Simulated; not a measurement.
```json
{"subject": "A hypothetical structure for Cr2CdAs2", "lattice_ang": [[-2.0841, 2.0841, 4.8458], [2.0841, -2.0841, 4.8458], [2.0841, 2.0841, -4.8458]], "atoms": [["Cd", 1.0, 1.0, 0.0], ["As", 0.6293, 0.6293, 1.0], ["As", 0.3707, 0.3707, 1.0], ["Cr", 0.25, 0.75, 0.5], ["Cr", 0.75, 0.25, 0.5]], "method": "DFT, PBEsol, plane-wave PAW, files of the set soft_1, scalar-relativistic, ferromagnetic start, cell and ions relaxed at zero pressure; PAW set soft_1 (and 1 further level or step)", "program": "unnamed code", "settings_of_one_run": "cutoff 420 eV, 10×10×10 k-mesh, Fermi-Dirac occupations, smearing width 0.05 eV, collinear spin, PAW set soft 1, starting moments 0 0 0 3 3 μB", "cost": "2 runs, 2.5 min in all on 4 threads of Intel Xeon Platinum 8488C (Sapphire Rapids), shared host (the runs of this entry)", "notes": "The run is spin-polarised, with a total moment of 3.97 μB a cell (absolute 4.56). Bands cross the Fermi level, so it is a metal or semimetal at this level.", "results": {"space_group_relaxed": "I4/mmm", "conventional_cell": "a = 4.168, b = 4.168, c = 9.692 Å; α = 90.0°, β = 90.0°, γ = 90.0°", "volume_per_atom": "16.84 Å³ (guess 15.97)", "total_moment": "3.97 μB in the cell of 5 atoms"}}
```

[Logs are printed without paths, hosts, clocks, repeated set-up lines and the standing remarks that a program may print on its own settings, such as how far it seeks lower states.]

[Hosts, paths, dates, database ids (printed as entryN), source tags and the programs' standing remarks are cut or masked in the printed files.]
